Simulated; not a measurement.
# Current across vacuum gaps: Au(111) / 4.75 Å vacuum / Au(111) and others

Aim: how fast does the conductance fall with the vacuum gap, starting from Au(111) / 4.75 Å vacuum / Au(111)?

Method: plane-wave DFT, LDA, PAW files; density and current solved under bias between two reservoirs (Landauer), atoms on ideal sites; PAW set soft_1.

## (1) Set-up

The cell holds 22 atoms: 22 Au. Its edges and angles: a = 2.884 Å, b = 2.884 Å, c = 65.842 Å, α = 90.0°, β = 90.0°, γ = 120.0°. It derives from Au. Regions: left lead, 11 atoms (11 Au); right lead, 11 atoms (11 Au). Vacuum lies along c.

## (2) The sweep at 4.75 Å

The density is solved on a 8×8 mesh with one point along the slab's normal, since vacuum closes the cell; the transmission takes a finer 18×18 mesh, because tunnelling weighs small parts of the zone. The current is taken at 300 K, and the energy step of 0.036 eV resolves that Fermi function; the density is filled with the wider smearing of 0.1 eV, which the coarser mesh needs. The outer part of each lead acts as a reservoir.

The input, input.yaml:

```yaml
crystal:
  lattice:
    - [2.8837582304, 0.0, 0.0]
    - [-1.4418791152, 2.4974078859, 0.0]
    - [0.0, 0.0, 65.8415747065]
  atoms:
    - { symbol: Au, position: [0.0, 0.0, 0.1063158047] }
    - { symbol: Au, position: [0.3333333333, 0.6666666667, 0.1420770809] }
    - { symbol: Au, position: [0.6666666667, 0.3333333333, 0.177838357] }
    - { symbol: Au, position: [0.0, 0.0, 0.2135996332] }
    - { symbol: Au, position: [0.3333333333, 0.6666666667, 0.2493609093] }
    - { symbol: Au, position: [0.6666666667, 0.3333333333, 0.2851221855] }
    - { symbol: Au, position: [0.0, 0.0, 0.3208834616] }
    - { symbol: Au, position: [0.3333333333, 0.6666666667, 0.3566447378] }
    - { symbol: Au, position: [0.6666666667, 0.3333333333, 0.3924060139] }
    - { symbol: Au, position: [0.0, 0.0, 0.4281672901] }
    - { symbol: Au, position: [0.3333333333, 0.6666666667, 0.4639285663] }
    - { symbol: Au, position: [0.0, 0.0, 0.5360714337] }
    - { symbol: Au, position: [0.3333333333, 0.6666666667, 0.5718327099] }
    - { symbol: Au, position: [0.6666666667, 0.3333333333, 0.6075939861] }
    - { symbol: Au, position: [0.0, 0.0, 0.6433552622] }
    - { symbol: Au, position: [0.3333333333, 0.6666666667, 0.6791165384] }
    - { symbol: Au, position: [0.6666666667, 0.3333333333, 0.7148778145] }
    - { symbol: Au, position: [0.0, 0.0, 0.7506390907] }
    - { symbol: Au, position: [0.3333333333, 0.6666666667, 0.7864003668] }
    - { symbol: Au, position: [0.6666666667, 0.3333333333, 0.822161643] }
    - { symbol: Au, position: [0.0, 0.0, 0.8579229191] }
    - { symbol: Au, position: [0.3333333333, 0.6666666667, 0.8936841953] }
kpoints:
  mp_grid: { grid: [8, 8, 1] }
hamiltonian:
  xc: lda
  pseudopotentials: { kind: paw, paw: { folder: soft_1 }, xc_functional: pbe }
scf:
  occupations: { method: fermi_dirac, width: 0.1 }
  max_iter: 80
output:
  current_voltage:
    leads: [[4, 5], [15, 16]]
    bias: [0.6]
    kmesh: [18, 18]
    de: 0.036
    electrode_ends: [10, 11]
  write_potential: true
  write_density: true
  volumetric_format: npy
  elf: true
```

Run with:

```sh
> dft run input.yaml --threads 4 --pin off --max-ram 15360MiB --backend cpu --events-out ev --progress --plain --runs-dir out
```

Numbers of over 12 decimals in the logs are rounded to 6 here.

The program printed:

```text
Engine: dft, x86_64-unknown-linux-gnu
Pseudopotentials: kind: paw
Pseudopotential: Au, paw, valence charge 19, recommended cutoff 420 eV (normal), soft_1/Au.paw
Functional definition: SPW92
  exchange = slater_x
  correlation = pw_c
Crystal: 22 atoms, lattice volume = 474.186 Å³
Basis set: ecut = 420 eV, 9281 PW (Γ)
Bands: 251, of which v1, the nominal top of the filled ones, is band 209 counted from 1 (208 counted from 0)
Symmetry: 12 space group operations
Space group: P-3m1 (ITA 164), of the structure as read, at distance tolerance 7.8e-5 Å
k-points: 10 of 64
Non-local potential: Au, projectors of the file, l = 0: 3, l = 1: 2, l = 2: 2, l = 3: 1
PAW form: soft (Blöchl's): semilocal exchange-correlation on the pseudo side does not see the compensation charge
PAW frozen core: Au, regenerated for the run's functional, and the local potential with it (the file was generated under x = pbe(κ = 0.804, μ = 0.219515), c = pbe(β = 0.066725))
PAW one-centre angular grid: Au, 590 points (default); XC on 64 Gauss nodes
Initial density: superposition of atomic densities (neutral atoms: chi_scale 0, normalization atom)
Initial wavefunctions: pseudopotential atomic-orbital guess
Functional: x = slater, c = lda
SCF iter   1: F=—  HF=-283065.978558 eV  |F-HF|=—  |Δ(HF+E_count)|=         —  Δρ=6.87e-2  dr2=2.75e1  ethr=3.10e-3  ⟨swp⟩=5.7  Hψ=8909  notcnv=0  defer=118
preconditioner: auto → LDOS  [metal: Δε(μ)=0.003 eV  Ē_g=9.788 eV  σ=0.100 eV  W_gap=0.01  n_scr=168 (ndim 8)  ℏωp=26.5 eV  f_vac=0.198  D(μ)=10.98/eV (n_scr^D=42)  β→1.0]
SCF iter   2: F=—  HF=-283064.721934 eV  |F-HF|=—  |Δ(HF+E_count)|=    1.26e0  Δρ=6.71e-2  dr2=1.97e1  ethr=3.10e-3  ⟨swp⟩=3.1  Hψ=5706  notcnv=0  defer=257
SCF iter   3: F=—  HF=-283058.200789 eV  |F-HF|=—  |Δ(HF+E_count)|=    6.52e0  Δρ=5.46e-3  dr2=1.76e-1  ethr=3.10e-3  ⟨swp⟩=2.2  Hψ=4559  notcnv=0  defer=270
SCF iter   4: F=—  HF=-283058.140646 eV  |F-HF|=—  |Δ(HF+E_count)|=   6.01e-2  Δρ=1.08e-3  dr2=1.26e-2  ethr=4.21e-5  ⟨swp⟩=2.9  Hψ=4384  notcnv=0  defer=263
SCF iter   5: F=—  HF=-283058.139308 eV  |F-HF|=—  |Δ(HF+E_count)|=   1.34e-3  Δρ=5.22e-4  dr2=1.64e-3  ethr=3.02e-6  ⟨swp⟩=2.2  Hψ=3649  notcnv=0  defer=263
SCF iter   6: F=—  HF=-283058.139155 eV  |F-HF|=—  |Δ(HF+E_count)|=   1.53e-4  Δρ=1.34e-4  dr2=6.49e-5  ethr=3.92e-7  ⟨swp⟩=3.0  Hψ=4119  notcnv=0  defer=263
SCF iter   7: F=—  HF=-283058.139457 eV  |F-HF|=—  |Δ(HF+E_count)|=   3.02e-4  Δρ=3.31e-5  dr2=6.33e-6  ethr=1.55e-8  ⟨swp⟩=2.1  Hψ=3746  notcnv=0  defer=263
SCF iter   8: F=—  HF=-283058.139457 eV  |F-HF|=—  |Δ(HF+E_count)|=   2.04e-7  Δρ=8.26e-6  dr2=6.40e-7  ethr=1.51e-9  ⟨swp⟩=2.3  Hψ=3473  notcnv=0  defer=263
SCF iter   9: F=-283058.139457 eV  HF=-283058.139457 eV  |F-HF|=2.62e-8  |Δ(HF+E_count)|=   2.49e-8  Δρ=2.91e-6  dr2=5.69e-8  ethr=2.39e-11  ⟨swp⟩=15.4  Hψ=12307  notcnv=0
SCF 1 converged in 9 iterations: F = -283058.139457 eV  dr2 = 5.69e-8
  greatest PAW one-centre occupation: 1.001 electrons in one spin orbital (limit 2), on the Au atom at site 18 (counted from 0), in its partial waves of l = 0
bias +0 V, iteration  1: dr2 9.43e-2 eV, mean Fermi level 14.7767 eV
bias +0 V, iteration  2: dr2 3.00e-3 eV, mean Fermi level 14.7681 eV
bias +0 V, iteration  3: dr2 3.31e-4 eV, mean Fermi level 14.7741 eV
bias +0 V, iteration  4: dr2 1.34e-5 eV, mean Fermi level 14.7729 eV
bias +0 V, iteration  5: dr2 8.42e-7 eV, mean Fermi level 14.7732 eV
bias +0 V, iteration  6: dr2 1.13e-7 eV, mean Fermi level 14.7733 eV
bias +0 V, iteration  7: dr2 1.17e-8 eV, mean Fermi level 14.7733 eV
bias +0.6 V, iteration  1: dr2 1.53e2 eV, mean Fermi level 14.8063 eV
bias +0.6 V, iteration  2: dr2 2.24e1 eV, mean Fermi level 14.7714 eV
bias +0.6 V, iteration  3: dr2 2.70e-1 eV, mean Fermi level 14.7718 eV
bias +0.6 V, iteration  4: dr2 1.16e-3 eV, mean Fermi level 14.7723 eV
bias +0.6 V, iteration  5: dr2 1.80e-4 eV, mean Fermi level 14.7717 eV
bias +0.6 V, iteration  6: dr2 7.88e-5 eV, mean Fermi level 14.7720 eV
bias +0.6 V, iteration  7: dr2 8.53e-6 eV, mean Fermi level 14.7719 eV
bias +0.6 V, iteration  8: dr2 2.83e-7 eV, mean Fermi level 14.7719 eV
bias +0.6 V, iteration  9: dr2 1.96e-8 eV, mean Fermi level 14.7719 eV
transmission: 109 of 1073 steps passed
transmission: 217 of 1073 steps passed
[...]
transmission: 1073 of 1073 steps passed
SCF converged after 9 iterations
Free energy (F): -283058.139457 eV
Harris-Foulkes:  -283058.139457 eV  (|F-HF|=2.62e-8)
Internal energy: -283057.848256 eV  (E = F + TS)
E sigma→0 (E₀):  -283057.993856 eV
Entropy (-TS):   -0.291201 eV (-13.236 meV/atom)
Fermi energy:    14.764060 eV
--- Per-component energies (eV) ---
  E_band       = -6983.336212
  E_kinetic    = 12715.489822
  E_local      = -673898.863433  (includes V_loc(G=0)·N_el)
  E_nonlocal   = 2318.815578
  E_hartree    = 333233.388056
  E_xc         = -4707.167750
  E_vxc        = -5743.239030  (∫ρ·V_xc dr)
  E_paw        = -207853.310129  (= ΣΔE_a)
  E_vpaw       = -8842.262717  (= ΣTr[D̂ρ^β])
  E_aug_tail   = 0.034576  (compensation charges beyond the density's cutoff)
  E_ewald      = 255122.264613
  E_core_change = 11.500411  (= ΣΔE_core)
  E_smearing   = -0.291201  (= −TS)
  E_closure    = -0.000000  (closes the sum)
  Σ components = -283058.139457   (vs F -283058.139457, Δ=0.00e0)
--- Band table (eV; the first three rows and the last of 10) ---
  k-point 0: bands = [... 205 lower, 12.6126, 12.6128, 12.6128, 12.7603, 12.7603, 12.7604, 12.7604, 12.8347, ... 38 higher]
  k-point 1: bands = [... 205 lower, 12.6251, 12.6324, 12.6328, 12.7846, 12.7849, 12.8646, 12.8647, 13.0435, ... 38 higher]
  k-point 2: bands = [... 205 lower, 12.8030, 12.8319, 12.8323, 12.9261, 12.9262, 13.3877, 13.4413, 14.0993, ... 38 higher]
  k-point 9: bands = [... 205 lower, 16.8477, 17.0924, 17.0987, 17.1596, 17.1675, 17.5122, 17.5269, 17.5808, ... 38 higher]
--- Current–voltage curve ---
  leads      : [4, 5] from 7.00 to 30.55 and [15, 16] from 35.30 to 58.84 Å, reservoirs outside 21.98 and 43.86
  electrodes : end at 30.55 and 35.30 Å
  density    : 266 bands, filled at a thermal energy of 1.000e-1 eV; current at 300 K
  bias (V)   current (A)   every other point   every other energy   edges, levels   drop (V)   electrons moved   misfit (meV)   iterations
        +0      0.0000e0            0.0000e0             0.0000e0        0.0000e0     +0.000            0.00e0           47.1   7
      +0.6     2.3143e-6           2.6576e-6            2.3143e-6      1.0151e-11     +0.576           9.41e-3           48.5   9
  At 0 V the conductance is 4.3169e-6 S, 5.9941e13 S/m².
```

Elapsed: 2.2 min, on 4 threads of Intel Xeon Platinum 8375C at 2.90GHz (Ice Lake), shared host; peak memory 4 GiB; 8.1 min of CPU time.

Numbers from this step:

```
free energy                               : -283058.1395 eV
energy at zero smearing                   : -283057.9939 eV
Fermi energy                              : 14.76 eV
conductance at 0 V                        : 5.99e13 S/m²
conductance at 0 V per cell               : 0.05572 G₀
current at 0.6 V                          : 2.31e-6 A
voltage drop at 0.6 V                     : 0.5760 V
cell area                                 : 7.202 Å²
I/V at the lowest positive bias, per cell : 0.04978 G₀
```

Cell area 7.202 Å². Current through one cell, I against bias:

| bias (V) | current through one cell, I (μA) |
| --- | --- |
| 0.000 | 0 |
| 0.600 | 2.31 |

Curves for up to five of the biases; the window between the two Fermi levels is ±V/2. The transmission per spin, zone mean by energy, zero at the mean Fermi level; read off at these points:

| energy (eV) | 0 V | 0.6 V |
| --- | --- | --- |
| -0.576 | - | 0.0393 |
| -0.540 | - | 0.0401 |
| -0.504 | - | 0.0411 |
| -0.468 | - | 0.0420 |
| -0.432 | - | 0.0429 |
| -0.360 | - | 0.0447 |
| -0.324 | - | 0.0456 |
| -0.288 | 0.0475 | 0.0464 |
| -0.252 | 0.0484 | 0.0473 |
| -0.216 | 0.0493 | 0.0482 |
| -0.180 | 0.0503 | 0.0490 |
| -0.144 | 0.0513 | 0.0499 |
| -0.108 | 0.0523 | 0.0506 |
| -0.072 | 0.0534 | 0.0512 |
| -0.036 | 0.0545 | 0.0511 |
| 0.000 | 0.0557 | 0.0478 |
| 0.036 | 0.0569 | 0.0487 |
| 0.072 | 0.0582 | 0.0496 |
| 0.108 | 0.0595 | 0.0505 |
| 0.144 | 0.0608 | 0.0514 |
| 0.180 | 0.0621 | 0.0521 |
| 0.216 | 0.0631 | 0.0526 |
| 0.252 | 0.0628 | 0.0516 |
| 0.288 | 0.0575 | 0.0485 |
| 0.324 | - | 0.0494 |
| 0.360 | - | 0.0504 |
| 0.432 | - | 0.0525 |
| 0.468 | - | 0.0537 |
| 0.504 | - | 0.0548 |
| 0.540 | - | 0.0560 |
| 0.576 | - | 0.0573 |

The open channels of the leads at 0 V, zone mean by energy, zero at the Fermi level:

| energy (eV) | channels left | channels right |
| --- | --- | --- |
| -0.288 | 0.769 | 0.769 |
| -0.252 | 0.806 | 0.806 |
| -0.216 | 0.806 | 0.806 |
| -0.180 | 0.806 | 0.806 |
| -0.144 | 0.806 | 0.806 |
| -0.108 | 0.806 | 0.806 |
| -0.072 | 0.806 | 0.806 |
| -0.036 | 0.806 | 0.806 |
| 0.000 | 0.806 | 0.806 |
| 0.036 | 0.806 | 0.806 |
| 0.072 | 0.806 | 0.806 |
| 0.108 | 0.806 | 0.806 |
| 0.144 | 0.806 | 0.806 |
| 0.180 | 0.806 | 0.806 |
| 0.216 | 0.806 | 0.806 |
| 0.252 | 0.806 | 0.806 |
| 0.288 | 0.806 | 0.806 |

Hartree potential energy less that at 0 V, planar mean, 0.6 V against z:

| z (Å) | Hartree potential energy less that at 0 V, planar mean, 0.6 V (eV) |
| --- | --- |
| 2 | 0.101 |
| 4 | 0.209 |
| 6 | 0.291 |
| 8 | 0.295 |
| 10 | 0.296 |
| 12 | 0.295 |
| 14 | 0.294 |
| 16 | 0.292 |
| 18 | 0.286 |
| 20 | 0.285 |
| 22 | 0.286 |
| 24 | 0.289 |
| 26 | 0.292 |
| 28 | 0.296 |
| 30 | 0.284 |
| 32 | 0.221 |
| 34 | -0.199 |
| 36 | -0.269 |
| 38 | -0.294 |
| 40 | -0.292 |
| 42 | -0.289 |
| 44 | -0.287 |
| 46 | -0.287 |
| 48 | -0.289 |
| 50 | -0.294 |
| 52 | -0.298 |
| 54 | -0.299 |
| 56 | -0.299 |
| 58 | -0.296 |
| 60 | -0.293 |
| 62 | -0.215 |
| 64 | -0.108 |

Electrostatic potential energy in the ca plane at fractional y = 0.667, with atoms of Au within 0.2 Å of it. With pseudopotentials it is smooth inside the atoms' cores, unlike the true potential.

Ten even steps from '0' (-33 eV) to '9' (20 eV), each cell a mean:
```
78874468998889987446888545799988999999999999
78874468998889987446888545799988999999999999
89986678986568998667898767898755789999999999
99998889851015898888999888997311379999999999
99999999730002799999999999985100058999999999
99999999730002799999999999985100058999999999
99998899851014899889999888997200279999999999
89987788985457898778998767898754689999999999
```
Columns run along c (16.0 Å, from fractional 0.73 to 0.97 of the cell; values clipped at the 3rd and 97th percentile), rows up along a (2.9 Å). Atoms in or near the plane, at fractional coordinates: Au at (0.79, 0.33), Au at (0.89, 0.33).

Valence density in the ca plane at fractional y = 0.667, with atoms of Au within 0.2 Å of it. It is the smooth field of the valence electrons, not physical close to the nuclei.

Ten steps, logarithmic in the rise over the least value, from '0' (0 e/Å³) to '9' (14 e/Å³), each cell a mean:
```
32235542222222123554223454321222210000000000
32245542222222124554223454321222210000000000
22234432234543223443222343222355321000000000
21122222257875322222112222223688631000000000
11112212368997321221111122125899852000000000
11111212369997321211111121125899852000000000
11122222357875322222111222224688731000000000
22233432234543223333222343222455421000000000
```
Columns run along c (16.0 Å, from fractional 0.73 to 0.97 of the cell), rows up along a (2.9 Å). Atoms in or near the plane, at fractional coordinates: Au at (0.79, 0.33), Au at (0.89, 0.33).

ELF in the ca plane at fractional y = 0.667, with atoms of Au within 0.2 Å of it. It is the smooth field of the valence electrons, not physical close to the nuclei.

Ten even steps from '0' (0.00) to '9' (0.77), each cell a mean:
```
32245543222322224554323455322233322100000000
32345543222222234554323455322223321100000000
32234432234443223443223444322444432110000000
22223322346665322332212232224566643210000000
11122222357975322222111222225689653210000000
11122222357986322222111222225699653210000000
21222222356765322222212232224667643210000000
32234432234543223443223343323455432110000000
```
Columns run along c (16.0 Å, from fractional 0.73 to 0.97 of the cell), rows up along a (2.9 Å). Atoms in or near the plane, at fractional coordinates: Au at (0.79, 0.33), Au at (0.89, 0.33).

I/V at 0.6 V is 0.04978 G0 per cell.

By hand: at 0.6 V the transmission averages 0.0498 per spin between −V/2 and V/2, so I ≈ G0 T V = 7.748×10⁻⁵ S × 0.0498 × 0.6 V = 2.3e-6 A, against 2.3e-6 A from the program's sum.

## (3) Gap of 6.5 Å, plane to plane

The electrodes are moved to 6.5 Å; the physical settings stay.

The cell differs from the one that the last finished run ended in (c 65.842 → 67.592 Å).

The input, input.yaml:

```yaml
crystal:
  lattice:
    - [2.8837582304, 0.0, 0.0]
    - [-1.4418791152, 2.4974078859, 0.0]
    - [0.0, 0.0, 67.5915747065]
  atoms:
    - { symbol: Au, position: [0.0, 0.0, 0.1035632034] }
    - { symbol: Au, position: [0.3333333333, 0.6666666667, 0.1383985915] }
    - { symbol: Au, position: [0.6666666667, 0.3333333333, 0.1732339796] }
    - { symbol: Au, position: [0.0, 0.0, 0.2080693676] }
    - { symbol: Au, position: [0.3333333333, 0.6666666667, 0.2429047557] }
    - { symbol: Au, position: [0.6666666667, 0.3333333333, 0.2777401438] }
    - { symbol: Au, position: [0.0, 0.0, 0.3125755318] }
    - { symbol: Au, position: [0.3333333333, 0.6666666667, 0.3474109199] }
    - { symbol: Au, position: [0.6666666667, 0.3333333333, 0.382246308] }
    - { symbol: Au, position: [0.0, 0.0, 0.4170816961] }
    - { symbol: Au, position: [0.3333333333, 0.6666666667, 0.4519170841] }
    - { symbol: Au, position: [0.0, 0.0, 0.5480829159] }
    - { symbol: Au, position: [0.3333333333, 0.6666666667, 0.5829183039] }
    - { symbol: Au, position: [0.6666666667, 0.3333333333, 0.617753692] }
    - { symbol: Au, position: [0.0, 0.0, 0.6525890801] }
    - { symbol: Au, position: [0.3333333333, 0.6666666667, 0.6874244682] }
    - { symbol: Au, position: [0.6666666667, 0.3333333333, 0.7222598562] }
    - { symbol: Au, position: [0.0, 0.0, 0.7570952443] }
    - { symbol: Au, position: [0.3333333333, 0.6666666667, 0.7919306324] }
    - { symbol: Au, position: [0.6666666667, 0.3333333333, 0.8267660204] }
    - { symbol: Au, position: [0.0, 0.0, 0.8616014085] }
    - { symbol: Au, position: [0.3333333333, 0.6666666667, 0.8964367966] }
kpoints:
  mp_grid: { grid: [8, 8, 1] }
hamiltonian:
  xc: lda
  pseudopotentials: { kind: paw, paw: { folder: soft_1 }, xc_functional: pbe }
scf:
  occupations: { method: fermi_dirac, width: 0.1 }
  max_iter: 80
output:
  current_voltage:
    leads: [[4, 5], [15, 16]]
    bias: [0.6]
    kmesh: [18, 18]
    de: 0.036
    electrode_ends: [10, 11]
  write_potential: true
  write_density: true
  volumetric_format: npy
```

The program printed:

```text
[...]
Crystal: 22 atoms, lattice volume = 486.789 Å³
Basis set: ecut = 420 eV, 9501 PW (Γ)
Bands: 251, of which v1, the nominal top of the filled ones, is band 209 counted from 1 (208 counted from 0)
Symmetry: 12 space group operations
[...]
k-points: 10 of 64
[...]
k-point 2: bands = [... 205 lower, 12.2583, 12.3077, 12.3077, 12.4015, 12.4015, 12.8884, 12.8940, 13.6038, ... 38 higher]
  k-point 9: bands = [... 205 lower, 16.3217, 16.5712, 16.5717, 16.6392, 16.6398, 16.9954, 16.9965, 17.0644, ... 38 higher]
--- Current–voltage curve ---
[...]
electrodes : end at 30.55 and 37.05 Å
  density    : 266 bands, filled at a thermal energy of 1.000e-1 eV; current at 300 K
[...]
At 0 V the conductance is 9.6394e-8 S, 1.3384e12 S/m².
[key lines of the parts left out:]
SCF converged after 9 iterations
Free energy (F): -283058.099619 eV
Fermi energy:    14.237599 eV
```

Wall time 2.1 min (4 threads); peak memory 3.7 GiB; 7.9 min of CPU time.

Numbers from this step:

```
free energy                               : -283058.0996 eV
energy at zero smearing                   : -283057.9552 eV
Fermi energy                              : 14.24 eV
conductance at 0 V                        : 1.34e12 S/m²
conductance at 0 V per cell               : 0.001244 G₀
current at 0.6 V                          : 4.99e-8 A
voltage drop at 0.6 V                     : 0.5971 V
I/V at the lowest positive bias, per cell : 0.001073 G₀
```

(Part 1 of 2 ends here.)

[Logs are printed without paths, hosts, clocks, repeated set-up lines and the standing remarks that a program may print on its own settings, such as how far it seeks lower states.]

[Hosts, paths, dates, database ids (printed as entryN), source tags and the programs' standing remarks are cut or masked in the printed files.]
